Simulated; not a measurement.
# From PBE to G0W0: MoSTe/MoSTe (bilayer of trigonal-prismatic sheets)

Wanted: the gap of MoSTe/MoSTe (bilayer of trigonal-prismatic sheets) with a many-body correction, and the time that it takes.

Main program and level: unnamed code; PBE, then G0W0 on it, plane waves, PAW.

## (1) Starting point

The cell holds 6 atoms: 2 Mo, 2 S and 2 Te. Its edges and angles: a = 3.367 Å, b = 3.367 Å, c = 46.700 Å, α = 90.0°, β = 90.0°, γ = 120.0°. Regions: layer 1 (MoSTe), 3 atoms (1 Mo, 1 S and 1 Te); layer 2 (MoSTe), 3 atoms (1 Mo, 1 S and 1 Te). Vacuum lies along c.

The start is a generated structure, not a measured one. At the settings of the band run the largest force is still 0.15 eV/Å. Spin-orbit coupling is left out unless a step names it. The Coulomb interaction is cut off across the vacuum.

## (2) Relaxing the structure

The structure is relaxed first.

This step: DFT, PBE-D3(BJ), plane waves, PAW; PAW set soft_1.

Input file input.yaml:

```yaml
crystal:
  lattice:
    - [3.3675, 0.0, 0.0]
    - [-1.68375, 2.9163405472, 0.0]
    - [0.0, 0.0, 46.7]
  atoms:
    - { symbol: Mo, position: [0.3333333333, 0.6666666667, 0.4316916488] }
    - { symbol: S, position: [0.6666666667, 0.3333333333, 0.4678800857] }
    - { symbol: Te, position: [0.6666666667, 0.3333333333, 0.395503212] }
    - { symbol: Mo, position: [0.3333333333, 0.6666666667, 0.5683083512] }
    - { symbol: S, position: [0.6666666667, 0.3333333333, 0.5321199143] }
    - { symbol: Te, position: [0.6666666667, 0.3333333333, 0.604496788] }
  periodic: [true, true, false]
kpoints:
  mp_grid: { grid: [9, 9, 1] }
hamiltonian:
  xc: pbe
  dispersion: d3bj
  pseudopotentials: { kind: paw, paw: { folder: soft_1 } }
scf:
  occupations: { method: fermi_dirac, width: 0.02 }
relax:
  f_tol: 0.01
  max_steps: 100
  cell: {}
output:
  write_density: true
  write_potential: true
  elf: true
  volumetric_format: npy
```

On the command line:

```console
$ dft run input.yaml --threads 8 --pin off --max-ram 17510MiB --backend cpu --events-out ev --progress --plain --runs-dir out
```

Numbers of over 12 decimals in the logs are rounded to 6 here.

What it wrote:

```text
Engine: dft, aarch64-unknown-linux-gnu
Pseudopotentials: kind: paw
Pseudopotential: Mo, paw, valence charge 14, recommended cutoff 420 eV (normal), soft_1/Mo.paw
Pseudopotential: S, paw, valence charge 6, recommended cutoff 420 eV (normal), soft_1/S.paw
Pseudopotential: Te, paw, valence charge 16, recommended cutoff 420 eV (normal), soft_1/Te.paw
Functional definition: PBE
  parameter kappa = 0.804
  parameter beta = 0.066725
  exchange = pbe_x(kappa = kappa, mu = beta*pi^2/3)
  correlation = pbe_c(beta = beta)
Crystal: 6 atoms, lattice volume = 458.630 Å³
Basis set: ecut = 420 eV, 9025 PW (Γ), exchange–correlation on 48×48×640 points (8 copies of the dense FFT grid, shifted against one another)
Bands: 44, of which v1, the nominal top of the filled ones, is band 36 counted from 1 (35 counted from 0)
Symmetry: 12 space group operations
Space group: P-6m2 (ITA 187), of the structure as read, at distance tolerance 7.7e-5 Å
k-points: 12 of 81 (time reversal used)
Non-local potential: Mo, projectors of the file, l = 0: 3, l = 1: 2, l = 2: 2, l = 3: 1
Non-local potential: S, projectors of the file, l = 0: 2, l = 1: 2, l = 2: 1
Non-local potential: Te, projectors of the file, l = 0: 2, l = 1: 2, l = 2: 2, l = 3: 1
PAW form: soft (Blöchl's): semilocal exchange-correlation on the pseudo side does not see the compensation charge
PAW one-centre angular grid: Mo, 590 points (default); XC on 64 Gauss nodes
PAW one-centre angular grid: S, 110 points (default); XC on 64 Gauss nodes
PAW one-centre angular grid: Te, 590 points (default); XC on 64 Gauss nodes
Initial density: superposition of atomic densities (neutral atoms: chi_scale 0, normalization atom)
Initial wavefunctions: pseudopotential atomic-orbital guess
Functional: x = pbe(κ = 0.804, μ = 0.219515), c = pbe(β = 0.066725)
SCF iter   1: F=—  HF=-25682.577512 eV  |F-HF|=—  |Δ(HF+E_count)|=         —  Δρ=3.60e-2  dr2=1.08e1  ethr=3.10e-3  ⟨swp⟩=20.8  Hψ=4110  notcnv=0
preconditioner: auto → Resta (q_TF=auto, 2.004 Å⁻¹)  ε∞=2.7  [insulator: Δε(μ)=1.062 eV  Ē_g=7.884 eV  σ=0.020 eV  W_gap=1.00  n_scr=28 (ndim 8)  ℏωp=10.4 eV  f_vac=0.698  D(μ)=0.00/eV (n_scr^D=0)  ε∞_Penn≈2.7  vacuum switching on, ρ_ref=4.5e-3 e/Å³]
SCF iter   2: F=—  HF=-25682.308891 eV  |F-HF|=—  |Δ(HF+E_count)|=   2.69e-1  Δρ=3.14e-2  dr2=2.05e1  ethr=3.10e-3  ⟨swp⟩=4.5  Hψ=1422  notcnv=0  defer=34
preconditioner: auto → LDOS  [metal: Δε(μ)=0.036 eV  Ē_g=7.052 eV  σ=0.020 eV  W_gap=0.42  n_scr=28 (ndim 8)  ℏωp=10.4 eV  f_vac=0.698  D(μ)=2.88/eV (n_scr^D=14)  β→1.0]
SCF iter   3: F=—  HF=-25680.566095 eV  |F-HF|=—  |Δ(HF+E_count)|=    1.74e0  Δρ=7.68e-3  dr2=5.85e-1  ethr=3.10e-3  ⟨swp⟩=4.2  Hψ=1157  notcnv=0  defer=29
SCF iter   4: F=—  HF=-25681.004791 eV  |F-HF|=—  |Δ(HF+E_count)|=   4.39e-1  Δρ=9.74e-3  dr2=5.57e0  ethr=8.13e-4  ⟨swp⟩=5.7  Hψ=1449  notcnv=0  defer=27  recentre
SCF iter   5: F=—  HF=-25680.511657 eV  |F-HF|=—  |Δ(HF+E_count)|=   4.93e-1  Δρ=2.87e-3  dr2=9.36e-2  ethr=8.13e-4  ⟨swp⟩=5.2  Hψ=1307  notcnv=0  defer=34
SCF iter   6: F=—  HF=-25680.508155 eV  |F-HF|=—  |Δ(HF+E_count)|=   3.50e-3  Δρ=7.03e-4  dr2=3.72e-3  ethr=1.30e-4  ⟨swp⟩=3.0  Hψ=895  notcnv=0  defer=36
SCF iter   7: F=—  HF=-25680.508838 eV  |F-HF|=—  |Δ(HF+E_count)|=   6.83e-4  Δρ=2.26e-4  dr2=1.70e-4  ethr=5.17e-6  ⟨swp⟩=3.6  Hψ=1137  notcnv=0  defer=36
SCF iter   8: F=—  HF=-25680.509052 eV  |F-HF|=—  |Δ(HF+E_count)|=   2.14e-4  Δρ=4.75e-5  dr2=8.64e-6  ethr=2.37e-7  ⟨swp⟩=3.2  Hψ=1004  notcnv=0  defer=36
SCF iter   9: F=—  HF=-25680.508962 eV  |F-HF|=—  |Δ(HF+E_count)|=   8.97e-5  Δρ=9.23e-6  dr2=3.02e-7  ethr=1.20e-8  ⟨swp⟩=3.5  Hψ=1143  notcnv=0  defer=36
SCF iter  10: F=-25680.508963 eV  HF=-25680.508963 eV  |F-HF|=1.13e-9  |Δ(HF+E_count)|=   9.75e-7  Δρ=1.55e-6  dr2=1.89e-8  ethr=1.39e-10  ⟨swp⟩=16.0  Hψ=5250  notcnv=0
SCF 1 converged in 10 iterations: F = -25680.508963 eV  dr2 = 1.89e-8
  greatest PAW one-centre occupation: 0.999 electrons in one spin orbital (limit 2), on the Mo atom at site 3 (counted from 0), in its partial waves of l = 0
relax step   1: F+E_penalty+E_count = -25680.50896328 eV  Δ(F+E_penalty+E_count) = +0.000e0 eV  max|allowed force component| = 5.276e0 eV/Å  Δτ_max = 0.0000 Å  P = +0.694 N/m  Ω = 458.630 Å³  fix = [c, alpha, beta]  reactions: c +0.000 N/m  (10 SCF iters, dr2 threshold 1.00e-7 eV, accepted)
[... from here on, the SCF cycles and remarks between the steps are left out ...]
relax step   2: F+E_penalty+E_count = -25681.49340298 eV  Δ(F+E_penalty+E_count) = -9.844e-1 eV  max|allowed force component| = 1.728e0 eV/Å  Δτ_max = 0.1968 Å  P = -3.879 N/m  Ω = 458.921 Å³  energy of the carried Pulay correction = -1.551e-5 eV  fix = [c, alpha, beta]  reactions: c -0.000 N/m  (9 SCF iters, dr2 threshold 6.00e-7 eV, accepted)
relax step   3: F+E_penalty+E_count = -25681.71966974 eV  Δ(F+E_penalty+E_count) = -2.263e-1 eV  max|allowed force component| = 4.118e-1 eV/Å  Δτ_max = 0.1933 Å  P = -1.782 N/m  Ω = 450.396 Å³  energy of the carried Pulay correction = +4.434e-4 eV  fix = [c, alpha, beta]  reactions: c -0.000 N/m  (9 SCF iters, dr2 threshold 6.00e-7 eV, accepted)
relax step   4: F+E_penalty+E_count = -25681.73314248 eV  Δ(F+E_penalty+E_count) = -1.347e-2 eV  max|allowed force component| = 1.884e-1 eV/Å  Δτ_max = 0.0304 Å  P = +0.588 N/m  Ω = 446.585 Å³  energy of the carried Pulay correction = +6.514e-4 eV  fix = [c, alpha, beta]  reactions: c +0.000 N/m  (8 SCF iters, dr2 threshold 6.00e-7 eV, accepted)
relax step   5: F+E_penalty+E_count = -25681.73560387 eV  Δ(F+E_penalty+E_count) = -2.461e-3 eV  max|allowed force component| = 1.676e-2 eV/Å  Δτ_max = 0.0153 Å  P = +0.007 N/m  Ω = 447.210 Å³  energy of the carried Pulay correction = +6.171e-4 eV  fix = [c, alpha, beta]  reactions: c +0.000 N/m  (7 SCF iters, dr2 threshold 6.00e-7 eV, accepted)
relax step   6: F+E_penalty+E_count = -25681.73561147 eV  Δ(F+E_penalty+E_count) = -7.603e-6 eV  max|allowed force component| = 1.023e-2 eV/Å  Δτ_max = 0.0101 Å  P = -0.006 N/m  Ω = 447.248 Å³  energy of the carried Pulay correction = +6.151e-4 eV  fix = [c, alpha, beta]  reactions: c -0.000 N/m  (8 SCF iters, dr2 threshold 1.76e-8 eV, accepted)
relax step   7: F+E_penalty+E_count = -25681.73563333 eV  Δ(F+E_penalty+E_count) = -2.186e-5 eV  max|allowed force component| = 1.143e-3 eV/Å  Δτ_max = 0.0038 Å  P = +0.005 N/m  Ω = 447.281 Å³  energy of the carried Pulay correction = +6.132e-4 eV  fix = [c, alpha, beta]  reactions: c +0.000 N/m  (7 SCF iters, dr2 threshold 6.54e-9 eV, accepted)
relax step   8: F+E_penalty+E_count = -25681.73503159 eV  Δ(F+E_penalty+E_count) = +6.017e-4 eV  max|allowed force component| = 1.174e-3 eV/Å  Δτ_max = 0.0000 Å  P = +0.005 N/m  Ω = 447.281 Å³  fix = [c, alpha, beta]  reactions: c +0.000 N/m  stress off target by 5.29e-3 N/m on what of the cell is left free  SCF on the basis re-selected at this cell (its energy is not comparable with the rows above)  (8 SCF iters)
basis re-selected at this cell: Δ(F+E_penalty+E_count) = +6.017e-4 eV, ΔP = -0.000 N/m vs the last step (what re-selecting the basis moved, of the pressure what is left beyond the Pulay correction that the steps carried, after the strain that the cell walked since its last selection, with what the two solves' SCF thresholds leave and, on support functions, any second-order correction that the steps lacked; it is no m [...]
WARN: The input density's exchange-correlation potential varies sharply where the density is thin. Do not read a vacuum level from v_tot or v_xc, or from such a field of the output density. On a cell that repeats whose density bears no net charge and no dipole along the vacuum's axis use v_es (v_loc + v_h of the components); under efield.dipole_correction with no amplitude use v_es + v_field, which holds any external [...]
SCF converged after 8 iterations
Free energy (F): -25681.735032 eV
Harris-Foulkes:  -25681.735032 eV  (|F-HF|=5.46e-11)
Internal energy: -25681.735032 eV  (E = F + TS)
E sigma→0 (E₀):  -25681.735032 eV
Entropy (-TS):   -0.000000 eV (-0.000 meV/atom)
Fermi energy:    -3.578281 eV
--- Per-component energies (eV) ---
  E_band       = -1894.464581
  E_kinetic    = 1402.711816
  E_local      = -351381.185639  (includes V_loc(G=0)·N_el)
  E_nonlocal   = 499.776851
  E_hartree    = 174763.484566
  E_xc         = -775.715476
  E_vxc        = -809.518147  (∫ρ·V_xc dr)
  E_paw        = -16984.943335  (= ΣΔE_a)
  E_vpaw       = -1133.218278  (= ΣTr[D̂ρ^β])
  E_aug_tail   = 0.000273  (compensation charges beyond the density's cutoff)
  E_ewald      = 166796.538590
  E_disp       = -2.402677  (pairwise vdW)
  E_smearing   = -0.000000  (= −TS)
  E_closure    = 0.000000  (closes the sum)
  Σ components = -25681.735032   (vs F -25681.735032, Δ=0.00e0)
--- Forces (eV/Å), atoms counted from 1 ---
  atom   1  Mo     0.00000000     0.00000000    -0.00117438
  atom   2  S      0.00000000    -0.00000000     0.00051993
  atom   3  Te    -0.00000000    -0.00000000    -0.00041969
  atom   4  Mo     0.00000000     0.00000000     0.00117438
  atom   5  S      0.00000000    -0.00000000    -0.00051993
  atom   6  Te    -0.00000000    -0.00000000     0.00041969
  max |Σ_I F_I| component: 5.55e-17 eV/Å
--- 2D stress c σ (N/m, compression-positive) ---
        0.005287       0.000000       0.000000
        0.000000       0.005287       0.000000
        0.000000       0.000000       0.000000
  P = ½ c Tr σ = 0.0053 N/m
--- Band table (eV; the first three rows and the last of 12) ---
  k-point 0: bands = [... 32 lower, -5.3434, -5.3434, -4.8122, -3.8505, -1.8630, -1.8630, -1.7648, -1.7648, ... 4 higher]
  k-point 1: bands = [... 32 lower, -5.4831, -5.4797, -4.8055, -4.0433, -2.1327, -1.9053, -1.7998, -1.7099, ... 4 higher]
  k-point 2: bands = [... 32 lower, -5.5459, -5.5449, -5.1218, -4.6739, -2.9685, -2.8517, -2.1086, -2.0416, ... 4 higher]
  k-point 11: bands = [... 32 lower, -6.7109, -6.3097, -4.7535, -4.7440, -3.2350, -3.2340, -2.3741, -2.1809, ... 4 higher]
  the weakly bound empty levels are not read free of the cell's end (no_gap_told)
--- Relaxed structure (7 steps of the walk, 7 accepted, 1 SCFs on fresh bases) ---
  F+E_penalty+E_count = -25681.73503159 eV   max|allowed force component| = 1.174e-3 eV/Å   (the final SCF, on the basis selected at the relaxed cell)
  cell:  # Å, volume = 447.2811 Å³
    - [3.325573, 0.0, 0.0]
    - [-1.662787, 2.880031, 0.0]
    - [0.0, 0.0, 46.7]
  atoms:
    - { symbol: Mo, position: [0.333333, 0.666667, 0.431213] }
    - { symbol: S, position: [0.666667, 0.333333, 0.462817] }
    - { symbol: Te, position: [0.666667, 0.333333, 0.390289] }
    - { symbol: Mo, position: [0.333333, 0.666667, 0.568787] }
    - { symbol: S, position: [0.666667, 0.333333, 0.537183] }
    - { symbol: Te, position: [0.666667, 0.333333, 0.609711] }
```

Elapsed: 29 s, on 8 threads of Arm Neoverse V1, shared host; peak memory 1.3 GiB.

Step by step:

```csv
step,energy less that of the first step (eV),largest force component (eV/Å),volume (Å³)
1,0.0000,5.2760,458.63
2,-0.9844,1.7284,458.92
3,-1.2107,0.4118,450.40
4,-1.2242,0.1884,446.58
5,-1.2266,0.0168,447.21
6,-1.2266,0.0102,447.25
7,-1.2267,0.0011,447.28
8*,-1.2261,0.0012,447.28
```

Relaxation steps marked * repeat the geometry before them on a plane-wave basis chosen anew for their cell, so energy and pressure can jump there.

The run keeps the 12 symmetry operations that it works with, so distortions that break them were not tested.

| cell as run | before | after | change |
| --- | --- | --- | --- |
| a (Å) | 3.367 | 3.326 | -1.2 % |
| b (Å) | 3.367 | 3.326 | -1.2 % |

The atoms that moved most (Å, along periodic axes as changes of fractional coordinates times the final cell, across vacuum about the mean position):

```
atom     dx     dy      dz  length
 Te3  0.000  0.000  -0.243   0.243
 Te6  0.000  0.000   0.243   0.243
  S5  0.000  0.000   0.236   0.236
  S2  0.000  0.000  -0.236   0.236
 Mo1  0.000  0.000  -0.022   0.022
 Mo4  0.000  0.000   0.022   0.022
```

Final coordinates:

```cif
data_structure
_symmetry_space_group_name_H-M 'P 1'
_symmetry_Int_Tables_number 1
_cell_length_a 3.3256
_cell_length_b 3.3256
_cell_length_c 46.7000
_cell_angle_alpha 90.000
_cell_angle_beta 90.000
_cell_angle_gamma 120.000
_cell_volume 447.28
loop_
_atom_site_label
_atom_site_type_symbol
_atom_site_fract_x
_atom_site_fract_y
_atom_site_fract_z
_atom_site_occupancy
Mo1 Mo 0.33333 0.66667 0.43121 1
S2 S 0.66667 0.33333 0.46282 1
Te3 Te 0.66667 0.33333 0.39029 1
Mo4 Mo 0.33333 0.66667 0.56879 1
S5 S 0.66667 0.33333 0.53718 1
Te6 Te 0.66667 0.33333 0.60971 1
```

The program's warnings for this run: xc potential rough in thin density.

## (3) The PBE band structure

Levels along a band path and on the mesh show where this functional puts the band edges.

This step: DFT, PBE, plane waves, PAW; PAW set soft_1.

The cell differs from the one that the last finished run ended in (c 46.700 → 43.700 Å).

Input file input.yaml:

```yaml
crystal:
  lattice:
    - [3.3255730885, 0.0, 0.0]
    - [-1.6627865443, 2.8800307768, 0.0]
    - [0.0, 0.0, 43.7]
  atoms:
    - { symbol: Mo, position: [0.3333333333, 0.6666666667, 0.4264912392] }
    - { symbol: S, position: [0.6666666667, 0.3333333333, 0.460264441] }
    - { symbol: Te, position: [0.6666666667, 0.3333333333, 0.3827576964] }
    - { symbol: Mo, position: [0.3333333333, 0.6666666667, 0.5735087608] }
    - { symbol: S, position: [0.6666666667, 0.3333333333, 0.539735559] }
    - { symbol: Te, position: [0.6666666667, 0.3333333333, 0.6172423036] }
  periodic: [true, true, false]
kpoints:
  mp_grid: { grid: [6, 6, 1] }
  band_path:
    path:
      - [0, 0, 0]
      - [0.5, 0, 0]
      - [0.3333333333333, 0.3333333333333, 0]
      - [0, 0, 0]
    npoints: 10
hamiltonian:
  xc: pbe
  pseudopotentials: { kind: paw, paw: { folder: soft_1 } }
scf:
  occupations: { method: fermi_dirac, width: 0.02 }
  n_extra_bands: 6
output:
  eigenvalues: true
  forces: true
  stress: true
  write_density: true
  write_potential: true
  elf: true
  volumetric_format: npy
```

What it wrote:

```text
[...]
Crystal: 6 atoms, lattice volume = 418.548 Å³
Basis set: ecut = 420 eV, 8295 PW (Γ), exchange–correlation on 48×48×600 points (8 copies of the dense FFT grid, shifted against one another)
Bands: 42, of which v1, the nominal top of the filled ones, is band 36 counted from 1 (35 counted from 0)
Symmetry: 12 space group operations
[...]
k-points: 7 of 36 (time reversal used)
[...]
SCF iter   1: F=—  HF=-25681.604515 eV  |F-HF|=—  |Δ(HF+E_count)|=         —  Δρ=3.70e-2  dr2=1.08e1  ethr=3.10e-3  ⟨swp⟩=16.6  Hψ=2042  notcnv=0
[...]
SCF iter  12: F=-25679.330981 eV  HF=-25679.330981 eV  |F-HF|=3.75e-9  |Δ(HF+E_count)|=   6.29e-8  Δρ=1.08e-6  dr2=7.68e-9  ethr=1.07e-10  ⟨swp⟩=11.4  Hψ=2588  notcnv=0
SCF 1 converged in 12 iterations: F = -25679.330981 eV  dr2 = 7.68e-9
[...]
NSCF: frozen V_eff on 31 k-points
SCF converged after 12 iterations
Free energy (F): -25679.330981 eV
[...]
Internal energy: -25679.330981 eV  (E = F + TS)
E sigma→0 (E₀):  -25679.330981 eV
Entropy (-TS):   -0.000000 eV (-0.000 meV/atom)
Fermi energy:    -3.589055 eV
[...]
--- Forces (eV/Å), atoms counted from 1 ---
  atom   1  Mo    -0.00000000     0.00000000    -0.03680230
  atom   2  S      0.00000000     0.00000000     0.02215221
  atom   3  Te    -0.00000000    -0.00000000    -0.14671276
  atom   4  Mo     0.00000000     0.00000000     0.03680230
  atom   5  S      0.00000000     0.00000000    -0.02215221
  atom   6  Te    -0.00000000     0.00000000     0.14671276
  max |Σ_I F_I| component: 5.55e-17 eV/Å
--- 2D stress c σ (N/m, compression-positive) ---
        4.138192       0.000000       0.000000
        0.000000       4.138192       0.000000
        0.000000       0.000000       0.000000
  P = ½ c Tr σ = 4.1382 N/m
--- Band table (eV; the first three rows and the last of 7) ---
  k-point 0: bands = [... 32 lower, -5.3446, -5.3446, -4.8138, -3.8521, -1.8641 (-1.8641°), -1.8641 (-1.8641°), -1.7659, -1.7659, ... 2 higher]
  k-point 1: bands = [... 32 lower, -5.5599, -5.5585, -4.9104, -4.3214, -2.5231, -2.4281, -2.1011, -1.8872, ... 2 higher]
  k-point 2: bands = [... 32 lower, -5.5119, -5.2627, -5.2516, -5.1413, -3.0773, -2.9741, -2.5417, -2.5046, ... 2 higher]
  k-point 6: bands = [... 32 lower, -6.7120, -6.3108, -4.7539, -4.7444, -3.2366, -3.2356, -2.3753, -2.1821, ... 2 higher]
  ° read free of the cell's end (the report's vacuum.weakly_bound_levels)
```

Run time: 6.7 s. Hardware: 8 threads; peak memory 1.3 GiB.

Reading the cycles: dr2 is the Hartree energy of the density residual (eV), the measure of convergence; HF is the Harris–Foulkes estimate of the energy, which meets the free energy F at convergence.

This step gave:

```
filled bands                    : 36
gap                             : 0.5228 eV
valence top at                  : Γ
conduction bottom at            : k = (0.200, 0.200, 0.000)
least direct gap                : 1.450 eV
cell height                     : 43.7 Å
thickness between outer atoms   : 10.25 Å
ionisation potential (top face) : 3.852 eV
electron affinity (top face)    : 3.329 eV
```

Over mesh and path the gap is 0.523 eV, from k = Γ to k = (0.200, 0.200, 0.000). The least direct gap found is 1.450 eV, at k = (0.167, 0.167, 0.000).

The electronic bands at the labelled points (eV, zero at the top of the highest nominally filled band):

| point | band 33 | band 34 | band 35 | band 36 | band 37 | band 38 | band 39 | band 40 |
| --- | --- | --- | --- | --- | --- | --- | --- | --- |
| Γ | -1.49 | -1.49 | -0.96 | 0.00 | 1.99 | 1.99 | 2.09 | 2.09 |
| halfway | -1.65 | -1.65 | -1.40 | -0.99 | 0.77 | 0.89 | 1.62 | 1.68 |
| M | -1.51 | -1.12 | -1.11 | -1.09 | 1.16 | 1.17 | 1.22 | 1.28 |
| halfway | -2.73 | -2.39 | -0.98 | -0.86 | 0.90 | 0.92 | 1.59 | 1.69 |
| K | -2.86 | -2.46 | -0.90 | -0.89 | 0.62 | 0.62 | 1.48 | 1.67 |
| halfway | -2.17 | -2.13 | -1.13 | -0.89 | 0.56 | 0.69 | 1.36 | 1.41 |
| Γ | -1.49 | -1.49 | -0.96 | 0.00 | 1.99 | 1.99 | 2.09 | 2.09 |

Electrostatic potential energy in the ca plane at fractional y = 0.333, with atoms of S and Te within 0.2 Å of it. With pseudopotentials it is smooth inside the atoms' cores, unlike the true potential.

Ten even steps from '0' (-43 eV) to '9' (1 eV), each cell a mean:
```
99999999999999999742247888875568999997557888
99999999999999998425515888840016999972003788
99999999999999998349933799710104999960101689
99999999999999998338824888720005999961001789
99999999999999998622226888862247999985225888
99999999999999999865568877787789999998778877
99999999999999999988888765689999999999998755
99999999999999999998888755689999999999998755
99999999999999999887788776788899999999888766
```
Columns run along c (16.0 Å, from fractional 0.22 to 0.59 of the cell; values clipped at the 3rd and 97th percentile), rows up along a (3.3 Å). Atoms in or near the plane, at fractional coordinates: S at (0.46, 0.67), Te at (0.38, 0.67), S at (0.54, 0.67).

Valence density in the ca plane at fractional y = 0.333, with atoms of S and Te within 0.2 Å of it. It is the smooth field of the valence electrons, not physical close to the nuclei.

Ten steps, logarithmic in the rise over the least value, from '0' (0 e/Å³) to '9' (14 e/Å³), each cell a mean:
```
00000000000000001234433222234432100123443322
00000000000000002368863222344443200134444322
00000000000000012479974222343344211234334321
00000000000000012479973222344344210234444322
00000000000000001356643222334443100124444322
00000000000000001223332222233321000012333222
00000000000000000112222233322110000001122233
00000000000000000011222233321110000000112233
00000000000000000122222233222211000011222233
```
Columns run along c (16.0 Å, from fractional 0.22 to 0.59 of the cell), rows up along a (3.3 Å). Atoms in or near the plane, at fractional coordinates: S at (0.46, 0.67), Te at (0.38, 0.67), S at (0.54, 0.67).

(Part 1 of 2 ends here.)

[Paths, hosts, dates, memory and timing lines, banners, echoed tables and standing remarks are left out of the program output.]

[Logs are printed without paths, hosts, clocks, repeated set-up lines and the standing remarks that a program may print on its own settings, such as how far it seeks lower states.]

[Runs of the session that timed out or met a known fault of the program may be left out.]

[Cells called generated may have been cut or substituted from an entry of the Crystallography Open Database or the Materials Project.]

[Hosts, paths, dates, database ids (printed as entryN), source tags and the programs' standing remarks are cut or masked in the printed files.]
